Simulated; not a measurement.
# Lattice dynamics of PbS (Galena, Fm-3m)

Task: relax PbS (Galena, Fm-3m), then find its harmonic phonons.

Method: DFT LDA, scalar-relativistic, plane waves, PAW; PAW set soft_1.

The database entry behind the starting cell differs from later determinations by our own check (about 0.1 % short), so it need not match the best structure at ambient conditions.

### Step 1. The structure

It takes space group Fm-3m (No. 225, cubic). The conventional cell has a = 5.931 Å, b = 5.931 Å, c = 5.931 Å, α = 90.00°, β = 90.00°, γ = 90.00°. Nearest to Pb lie 6 S at 2.97 Å. Nearest to S lie 6 Pb at 2.97 Å. Farther neighbours and most contacts between anions are not listed.

### Step 2. Bringing the structure to rest

Harmonic phonons are second derivatives at a point where the forces vanish, and they are wanted at zero stress, so atoms and cell are relaxed first.

Contents of input.yaml:

```yaml
crystal:
  lattice:
    - [0.0, 2.96575, 2.96575]
    - [2.96575, 0.0, 2.96575]
    - [2.96575, 2.96575, 0.0]
  atoms:
    - { symbol: Pb, position: [0.0, 0.0, 0.0] }
    - { symbol: S, position: [0.5, 0.5, 0.5] }
kpoints:
  mp_grid: { grid: [10, 10, 10] }
hamiltonian:
  xc: lda
  pseudopotentials: { kind: paw, paw: { folder: soft_1 }, xc_functional: pbe }
scf:
  occupations: { method: gaussian, width: 0.01 }
output:
  forces: true
  stress: true
  eigenvalues: true
  write_density: true
  write_potential: true
  elf: true
  volumetric_format: npy
relax:
  adjacent_minimum: "off"
  f_tol: 0.005
  max_steps: 80
  cell: { stress_tol: 0.05 }
```

Run with:

```bash
dft run input.yaml --threads 4 --pin off --max-ram 10240MiB --backend cpu --events-out ev --progress --plain --runs-dir out
```

Numbers of over 12 decimals in the logs are rounded to 6 here.

What it wrote:

```text
Engine: dft, x86_64-unknown-linux-gnu
Pseudopotentials: kind: paw
Pseudopotential: Pb, paw, valence charge 14, recommended cutoff 420 eV (normal), soft_1/Pb.paw
Pseudopotential: S, paw, valence charge 6, recommended cutoff 420 eV (normal), soft_1/S.paw
Functional definition: SPW92
  exchange = slater_x
  correlation = pw_c
Crystal: 2 atoms, lattice volume = 52.172 Å³
Basis set: ecut = 420 eV, 965 PW (Γ)
Bands: 14, of which v1, the nominal top of the filled ones, is band 10 counted from 1 (9 counted from 0)
Symmetry: 48 space group operations
Space group: Fm-3m (ITA 225), of the structure as read, at distance tolerance 3.7e-5 Å
k-points: 47 of 1000
Non-local potential: Pb, projectors of the file, l = 0: 2, l = 1: 2, l = 2: 2, l = 3: 1
Non-local potential: S, projectors of the file, l = 0: 2, l = 1: 2, l = 2: 1
PAW form: soft (Blöchl's): semilocal exchange-correlation on the pseudo side does not see the compensation charge
PAW frozen core: Pb, regenerated for the run's functional, and the local potential with it (the file was generated under x = pbe(κ = 0.804, μ = 0.219515), c = pbe(β = 0.066725))
PAW frozen core: S, regenerated for the run's functional, and the local potential with it (the file was generated under x = pbe(κ = 0.804, μ = 0.219515), c = pbe(β = 0.066725))
PAW one-centre angular grid: Pb, 590 points (default); XC on 64 Gauss nodes
PAW one-centre angular grid: S, 110 points (default); XC on 64 Gauss nodes
Initial density: superposition of atomic densities (chi_scale 0.1, normalization cell, long waves kept (reshape's long-wave potential 0.00 eV rms))
Initial wavefunctions: pseudopotential atomic-orbital guess
Functional: x = slater, c = lda
SCF iter   1: F=—  HF=-12474.975689 eV  |F-HF|=—  |Δ(HF+E_count)|=         —  Δρ=2.79e-2  dr2=8.99e-1  ethr=3.10e-3  ⟨swp⟩=7.2  Hψ=4354  notcnv=0
preconditioner: auto → none  [insulator: Δε(μ)=0.628 eV  Ē_g=15.192 eV  σ=0.010 eV  W_gap=1.00  n_scr=14 (ndim 8)  ℏωp=23.0 eV  f_vac=0.000  D(μ)=0.00/eV (n_scr^D=0)  ε∞_Penn≈3.3]
SCF iter   2: F=—  HF=-12474.759484 eV  |F-HF|=—  |Δ(HF+E_count)|=   2.16e-1  Δρ=1.14e-2  dr2=1.31e-1  ethr=3.10e-3  ⟨swp⟩=2.2  Hψ=1223  notcnv=0
SCF iter   3: F=—  HF=-12474.724366 eV  |F-HF|=—  |Δ(HF+E_count)|=   3.51e-2  Δρ=1.67e-3  dr2=1.13e-3  ethr=6.54e-4  ⟨swp⟩=2.7  Hψ=999  notcnv=0
SCF iter   4: F=—  HF=-12474.724239 eV  |F-HF|=—  |Δ(HF+E_count)|=   1.27e-4  Δρ=4.26e-4  dr2=5.13e-5  ethr=5.63e-6  ⟨swp⟩=2.6  Hψ=1709  notcnv=0
SCF iter   5: F=—  HF=-12474.724226 eV  |F-HF|=—  |Δ(HF+E_count)|=   1.34e-5  Δρ=1.02e-4  dr2=1.68e-6  ethr=2.57e-7  ⟨swp⟩=2.1  Hψ=1058  notcnv=0
SCF iter   6: F=-12474.724226 eV  HF=-12474.724226 eV  |F-HF|=4.43e-8  |Δ(HF+E_count)|=   3.08e-7  Δρ=6.96e-6  dr2=4.34e-8  ethr=5.00e-10  ⟨swp⟩=12.0  Hψ=5517  notcnv=0
SCF 1 converged in 6 iterations: F = -12474.724226 eV  dr2 = 4.34e-8
  Residual-converged pass: ⟨swp⟩=1.0  Hψ=847  notcnv=0  max |occ|·‖R‖ = 6.8e-9 eV (tolerance 1.0e-8 eV)  dr2=4.34e-8  dr2_onsite=5.00e-9  max |Δocc| = 2.4e-70
  greatest PAW one-centre occupation: 0.982 electrons in one spin orbital (limit 2), on the Pb atom at site 0 (counted from 0), in its partial waves of l = 2
relax step   1: F+E_penalty+E_count = -12474.72422606 eV  Δ(F+E_penalty+E_count) = +0.000e0 eV  max|allowed force component| = 2.827e-30 eV/Å  Δτ_max = 0.0000 Å  P = -2.576 GPa  Ω = 52.172 Å³  (6 SCF iters, dr2 threshold 1.00e-7 eV, accepted)
Crystal: 2 atoms, lattice volume = 48.569 Å³
Basis set: ecut = 420 eV, 941 PW (Γ)
Initial density: handed on by an earlier stage of this run
Initial wavefunctions: those handed on with the density
iter 1 solved again at ethr=9.21e-6 eV; its pass at ethr=3.10e-3 eV (dr2=1.84e-3 eV) is discarded
SCF iter   1: F=—  HF=-12474.735929 eV  |F-HF|=—  |Δ(HF+E_count)|=         —  Δρ=1.68e-3  dr2=1.62e-3  ethr=9.21e-6  ⟨swp⟩=3.1  Hψ=5882  notcnv=0
preconditioner: auto → none  [insulator: Δε(μ)=0.029 eV  Ē_g=15.556 eV  σ=0.010 eV  W_gap=0.96  n_scr=14 (ndim 8)  ℏωp=23.8 eV  f_vac=0.000  D(μ)=0.10/eV (n_scr^D=0)  ε∞_Penn≈3.3]
SCF iter   2: F=—  HF=-12474.735622 eV  |F-HF|=—  |Δ(HF+E_count)|=   3.07e-4  Δρ=7.56e-4  dr2=2.88e-4  ethr=8.09e-6  ⟨swp⟩=1.3  Hψ=686  notcnv=0
SCF iter   3: F=—  HF=-12474.735591 eV  |F-HF|=—  |Δ(HF+E_count)|=   3.10e-5  Δρ=1.20e-4  dr2=4.38e-6  ethr=1.44e-6  ⟨swp⟩=2.4  Hψ=868  notcnv=0
SCF iter   4: F=—  HF=-12474.735592 eV  |F-HF|=—  |Δ(HF+E_count)|=   3.97e-7  Δρ=2.47e-5  dr2=1.74e-7  ethr=2.19e-8  ⟨swp⟩=2.0  Hψ=1113  notcnv=0
iter 5 did not close the SCF: its close was put off for the readings that it lacked (scf_convergence_deferred on its scf_iter line)
SCF iter   5: F=-12474.735592 eV  HF=-12474.735592 eV  |F-HF|=8.84e-10  |Δ(HF+E_count)|=   4.32e-8  Δρ=6.44e-6  dr2=7.56e-9  ethr=8.69e-10  ⟨swp⟩=2.0  Hψ=1120  notcnv=0
SCF iter   6: F=-12474.735592 eV  HF=-12474.735592 eV  |F-HF|=1.20e-10  |Δ(HF+E_count)|=  6.91e-11  Δρ=8.49e-7  dr2=2.11e-10  ethr=3.78e-11  ⟨swp⟩=6.4  Hψ=3650  notcnv=0
SCF 2 converged in 6 iterations: F = -12474.735592 eV  dr2 = 2.11e-10
relax step   2: F+E_penalty+E_count = -12474.73559157 eV  Δ(F+E_penalty+E_count) = -1.137e-2 eV  max|allowed force component| = 2.038e-30 eV/Å  Δτ_max = 0.0000 Å  P = +1.836 GPa  Ω = 48.569 Å³  energy of the carried Pulay correction = +7.280e-4 eV  (6 SCF iters, dr2 threshold 2.00e-7 eV, accepted)
Crystal: 2 atoms, lattice volume = 50.006 Å³
iter 1 solved again at ethr=1.64e-6 eV; its pass at ethr=3.10e-3 eV (dr2=3.27e-4 eV) is discarded
SCF iter   1: F=—  HF=-12474.743196 eV  |F-HF|=—  |Δ(HF+E_count)|=         —  Δρ=6.57e-4  dr2=2.36e-4  ethr=1.64e-6  ⟨swp⟩=3.1  Hψ=5608  notcnv=0
preconditioner: auto → none  [insulator: Δε(μ)=0.073 eV  Ē_g=15.441 eV  σ=0.010 eV  W_gap=1.00  n_scr=14 (ndim 8)  ℏωp=23.5 eV  f_vac=0.000  D(μ)=0.00/eV (n_scr^D=0)  ε∞_Penn≈3.3]
SCF iter   2: F=—  HF=-12474.743168 eV  |F-HF|=—  |Δ(HF+E_count)|=   2.76e-5  Δρ=3.12e-4  dr2=4.83e-5  ethr=1.18e-6  ⟨swp⟩=1.0  Hψ=658  notcnv=0
SCF iter   3: F=—  HF=-12474.743166 eV  |F-HF|=—  |Δ(HF+E_count)|=   2.59e-6  Δρ=4.22e-5  dr2=3.83e-7  ethr=2.41e-7  ⟨swp⟩=2.6  Hψ=849  notcnv=0
iter 4 did not close the SCF: its close was put off for the readings that it lacked (scf_convergence_deferred on its scf_iter line)
SCF iter   4: F=-12474.743166 eV  HF=-12474.743166 eV  |F-HF|=2.46e-8  |Δ(HF+E_count)|=   1.22e-7  Δρ=6.60e-6  dr2=2.10e-8  ethr=1.91e-9  ⟨swp⟩=2.1  Hψ=1106  notcnv=0
iter 5 did not close the SCF: its close was put off for the readings that it lacked (scf_convergence_deferred on its scf_iter line)
SCF iter   5: F=-12474.743166 eV  HF=-12474.743166 eV  |F-HF|=7.91e-10  |Δ(HF+E_count)|=   1.18e-8  Δρ=2.22e-6  dr2=1.34e-9  ethr=1.05e-10  ⟨swp⟩=2.0  Hψ=1128  notcnv=0
SCF iter   6: F=-12474.743166 eV  HF=-12474.743166 eV  |F-HF|=7.28e-12  |Δ(HF+E_count)|=  3.78e-10  Δρ=3.42e-7  dr2=3.50e-11  ethr=6.71e-12  ⟨swp⟩=5.8  Hψ=3544  notcnv=0
SCF 3 converged in 6 iterations: F = -12474.743166 eV  dr2 = 3.50e-11
relax step   3: F+E_penalty+E_count = -12474.74316587 eV  Δ(F+E_penalty+E_count) = -7.574e-3 eV  max|allowed force component| = 2.432e-30 eV/Å  Δτ_max = 0.0000 Å  P = -0.065 GPa  Ω = 50.006 Å³  energy of the carried Pulay correction = +4.315e-4 eV  (6 SCF iters, dr2 threshold 2.00e-7 eV, accepted)
[...]
relax step   4: F+E_penalty+E_count = -12474.74318646 eV  Δ(F+E_penalty+E_count) = -2.060e-5 eV  max|allowed force component| = 2.432e-30 eV/Å  Δτ_max = 0.0000 Å  P = +0.001 GPa  Ω = 49.955 Å³  energy of the carried Pulay correction = +4.418e-4 eV  (6 SCF iters, accepted)
Initial wavefunctions: pseudopotential atomic-orbital guess (no wavefunctions were taken with the density)
iter 1 solved again at ethr=2.96e-7 eV; its pass at ethr=3.10e-3 eV (dr2=5.91e-5 eV) is discarded
SCF iter   1: F=—  HF=-12474.742768 eV  |F-HF|=—  |Δ(HF+E_count)|=         —  Δρ=6.69e-5  dr2=3.44e-7  ethr=2.96e-7  ⟨swp⟩=4.3  Hψ=6601  notcnv=0
preconditioner: auto → none  [insulator: Δε(μ)=0.072 eV  Ē_g=15.448 eV  σ=0.010 eV  W_gap=1.00  n_scr=14 (ndim 8)  ℏωp=23.5 eV  f_vac=0.000  D(μ)=0.00/eV (n_scr^D=0)  ε∞_Penn≈3.3]
SCF iter   2: F=—  HF=-12474.742767 eV  |F-HF|=—  |Δ(HF+E_count)|=   9.47e-7  Δρ=3.15e-5  dr2=6.43e-8  ethr=1.72e-9  ⟨swp⟩=2.2  Hψ=1097  notcnv=0
SCF iter   3: F=—  HF=-12474.742767 eV  |F-HF|=—  |Δ(HF+E_count)|=   3.49e-8  Δρ=5.78e-6  dr2=2.28e-9  ethr=3.22e-10  ⟨swp⟩=1.1  Hψ=672  notcnv=0
SCF iter   4: F=—  HF=-12474.742767 eV  |F-HF|=—  |Δ(HF+E_count)|=   1.24e-9  Δρ=3.46e-7  dr2=2.94e-11  ethr=1.14e-11  ⟨swp⟩=2.2  Hψ=1127  notcnv=0
iter 5 did not close the SCF: its close was put off for the readings that it lacked (scf_convergence_deferred on its scf_iter line)
SCF iter   5: F=-12474.742767 eV  HF=-12474.742767 eV  |F-HF|=1.27e-11  |Δ(HF+E_count)|=  5.46e-12  Δρ=4.30e-8  dr2=1.01e-12  ethr=1.00e-12  ⟨swp⟩=1.1  Hψ=667  notcnv=0
SCF iter   6: F=-12474.742767 eV  HF=-12474.742767 eV  |F-HF|=0.00e0  |Δ(HF+E_count)|=  9.09e-12  Δρ=1.48e-8  dr2=1.44e-13  ethr=1.00e-12  ⟨swp⟩=4.9  Hψ=2773  notcnv=0
SCF 5 converged in 6 iterations: F = -12474.742767 eV  dr2 = 1.44e-13
relax step   5: F+E_penalty+E_count = -12474.74276666 eV  Δ(F+E_penalty+E_count) = +4.198e-4 eV  max|allowed force component| = 3.024e-30 eV/Å  Δτ_max = 0.0000 Å  P = -0.003 GPa  Ω = 49.955 Å³  stress off target by 3.25e-3 GPa  SCF on the basis re-selected at this cell (its energy is not comparable with the rows above)  (6 SCF iters)
basis re-selected at this cell: Δ(F+E_penalty+E_count) = +4.198e-4 eV, ΔP = -0.004 GPa vs the last step (what re-selecting the basis moved, of the pressure what is left beyond the Pulay correction that the steps carried, after the strain that the cell walked since its last selection, with what the two solves' SCF thresholds leave and, on support functions, any second-order correction that the steps lacked; it is no m [...]
SCF converged after 6 iterations
Free energy (F): -12474.742767 eV
Harris-Foulkes:  -12474.742767 eV  (|F-HF|=0.00e0)
Internal energy: -12474.742767 eV  (E = F + TS)
E sigma→0 (E₀):  -12474.742767 eV
Fermi energy:    9.020119 eV
--- Per-component energies (eV) ---
  E_band       = -47.221065
  E_kinetic    = 398.735567
  E_local      = -1161.229251  (includes V_loc(G=0)·N_el)
  E_nonlocal   = 344.925864
  E_hartree    = 435.649782
  E_xc         = -293.763585
  E_vxc        = -223.145771  (∫ρ·V_xc dr)
  E_paw        = -10663.723827  (= ΣΔE_a)
  E_vpaw       = -277.807040  (= ΣTr[D̂ρ^β])
  E_aug_tail   = -0.000007  (compensation charges beyond the density's cutoff)
  E_ewald      = -1535.412882
  E_core_change = 0.075574  (= ΣΔE_core)
  E_smearing   = -0.000000  (= −TS)
  E_closure    = 0.000000  (closes the sum)
  Σ components = -12474.742767   (vs F -12474.742767, Δ=0.00e0)
--- Forces (eV/Å), atoms counted from 1 ---
  atom   1  Pb     0.00000000     0.00000000     0.00000000
  atom   2  S      0.00000000     0.00000000     0.00000000
  max |Σ_I F_I| component: 7.63e-30 eV/Å
--- Stress (GPa, compression-positive) ---
       -0.003246      -0.000000      -0.000000
       -0.000000      -0.003246      -0.000000
       -0.000000      -0.000000      -0.003246
  P = ⅓ Tr σ = -0.0032 GPa (-0.032 kbar)
--- Band table (eV; the first three rows and the last of 47) ---
  k-point 0: bands = [... 6 lower, 2.8976, 6.5877, 6.5877, 6.5877, 14.1542, 14.1542, 14.1542, 15.4778]
  k-point 1: bands = [... 6 lower, 2.5500, 6.6178, 6.6178, 6.8512, 13.1976, 13.5552, 13.5552, 15.4597]
  k-point 2: bands = [... 6 lower, 1.7491, 6.7057, 6.7057, 7.4063, 11.7931, 12.5181, 12.5181, 15.4660]
  k-point 46: bands = [... 6 lower, 0.7649, 3.8822, 4.4495, 7.4867, 11.4212, 13.2152, 13.8316, 16.2788]
--- Relaxed structure (4 steps of the walk, 4 accepted, 1 SCFs on fresh bases) ---
  F+E_penalty+E_count = -12474.74276666 eV   max|allowed force component| = 3.024e-30 eV/Å   (the final SCF, on the basis selected at the relaxed cell)
  cell:  # Å, volume = 49.9553 Å³
    - [0, 2.923146, 2.923146]
    - [2.923146, 0, 2.923146]
    - [2.923146, 2.923146, 0]
  atoms:
    - { symbol: Pb, position: [0, 0, 0] }
    - { symbol: S, position: [0.5, 0.5, 0.5] }
```

Wall time 3.8 s (4 threads of Intel Xeon Platinum 8488C (Sapphire Rapids), shared host); peak memory 0.47 GiB.

Step by step:

| step | energy less that of the first step (eV) | largest force component (eV/Å) | pressure (GPa) | volume (Å³) |
| --- | --- | --- | --- | --- |
| 1 | 0.0000 | 0.0000 | -2.58 | 52.17 |
| 2 | -0.0114 | 0.0000 | 1.84 | 48.57 |
| 3 | -0.0189 | 0.0000 | -0.07 | 50.01 |
| 4 | -0.0190 | 0.0000 | 0.00 | 49.96 |
| 5* | -0.0185 | 0.0000 | 0.00 | 49.96 |

Relaxation steps marked * repeat the geometry before them on a plane-wave basis chosen anew for their cell, so energy and pressure can jump there.

The run keeps the 48 symmetry operations that it works with, so distortions that break them were not tested.

```csv
"conventional cell, symmetrised",before,after,change
a (Å),5.931,5.846,-1.4 %
b (Å),5.931,5.846,-1.4 %
c (Å),5.931,5.846,-1.4 %
volume (Å³/atom),26.09,24.98,-4.2 %
```

The relaxed structure:

```xyz
2
Lattice="0.0000 2.9231 2.9231 2.9231 0.0000 2.9231 2.9231 2.9231 0.0000" Properties=species:S:1:pos:R:3 pbc="T T T"
Pb    0.0000    0.0000    0.0000
S     2.9231    2.9231    2.9231
```

This step gave:

```
pressure           : -0.003246 GPa
volume per atom    : 24.98 Å³
gap on the k-mesh  : 0.07230 eV
direct gap on mesh : 0.07230 eV
```

Electrostatic potential energy in the ac plane of the conventional cell at fractional y = 0.000, with atoms of Pb and S within 0.2 Å of it. With pseudopotentials it is smooth inside the atoms' cores, unlike the true potential.

Ten even steps from '_' (-33 eV) to '@' (12 eV), each cell a mean:
```
____::%%@@%%::______**@@%%++____
__..++%%@@@@**::::==%%@@@@##--__
++**%%@@@@@@@@%%%%%%@@@@@@@@##++
%%@@@@@@@@@@@@@@@@@@@@@@@@@@@@%%
@@@@@@@@@@@@%%%%##%%@@@@@@@@@@@@
++##@@@@@@%%++::::==##@@@@@@%%**
__::##@@@@**..______==%%@@%%==__
..__++@@%%++____..__::##@@%%::__
____**@@%%++________::%%@@%%::__
::==%%@@@@##--____..++%%@@@@**::
%%%%@@@@@@@@##++++**%%@@@@@@@@%%
@@@@@@@@@@@@@@%%%%@@@@@@@@@@@@@@
##%%@@@@@@@@@@@@@@@@@@@@@@@@%%%%
::==##@@@@@@%%**++##@@@@@@%%++::
____==%%@@%%==____::##@@@@**..__
..__::##@@%%::__..__++@@%%++____
```
Columns run along a (5.8 Å; values clipped at the 3rd and 97th percentile), rows up along c (5.8 Å), edges of the conventional cell, whose origin can differ from the input's. Atoms in or near the plane, at fractional coordinates: Pb at (0.00, 0.00), Pb at (0.50, 0.50), S at (0.50, 0.00), S at (0.00, 0.50).

Valence density in the ac plane of the conventional cell at fractional y = 0.000, with atoms of Pb and S within 0.2 Å of it. It is the smooth field of the valence electrons, not physical close to the nuclei.

Ten even steps from '_' (0.1 e/Å³) to '@' (7.3 e/Å³), each cell a mean:
```
%%++..______....__..________--##
==::__________......________..--
..______________________________
________________________________
________________________________
..____________..::..____________
....________::++**--..______....
__....____..==%%@@**::______..__
__..________--##%%++..______....
....________..--==::__________..
________________..______________
________________________________
________________________________
::..____________..____________..
**--..______........________::++
@@**::______..____....____..==%%
```
Columns run along a (5.8 Å), rows up along c (5.8 Å), edges of the conventional cell, whose origin can differ from the input's. Atoms in or near the plane, at fractional coordinates: Pb at (0.00, 0.00), Pb at (0.50, 0.50), S at (0.50, 0.00), S at (0.00, 0.50).

ELF in the ac plane of the conventional cell at fractional y = 0.000, with atoms of Pb and S within 0.2 Å of it. It is the smooth field of the valence electrons, not physical close to the nuclei.

Ten even steps from '_' (0.03) to '@' (0.82), each cell a mean:
```
__::==--==@@@@==::##@@**::====__
--====::--##@@@@%%@@@@++::--====
====--....++##@@@@%%**--..::--==
--::..____..--====--::..__..::::
****==..__..::----::::__..--++**
@@@@%%==..--========--::::**@@@@
**@@@@**::====::..--==::--%%@@##
__**@@**--==--____..==--==@@%%::
::##@@**::====____::==--==@@@@==
%%@@@@++::--====--====::--##@@@@
@@%%**--..::--======--....++##@@
==--::..__..::::--::..____..--==
--::::__..--++******==..__..::--
====--::::**@@@@@@@@%%==..--====
..--==::--%%@@##**@@@@**::====::
__..==--==@@%%::__**@@**--==--__
```
Columns run along a (5.8 Å), rows up along c (5.8 Å), edges of the conventional cell, whose origin can differ from the input's. Atoms in or near the plane, at fractional coordinates: Pb at (0.00, 0.00), Pb at (0.50, 0.50), S at (0.50, 0.00), S at (0.00, 0.50).

In this step the volume went from 26.09 to 24.98 Å³/atom.

[end of part 1 of 3]

[Logs are printed without paths, hosts, clocks, repeated set-up lines and the standing remarks that a program may print on its own settings, such as how far it seeks lower states.]

[Hosts, paths, dates, database ids (printed as entryN), source tags and the programs' standing remarks are cut or masked in the printed files.]
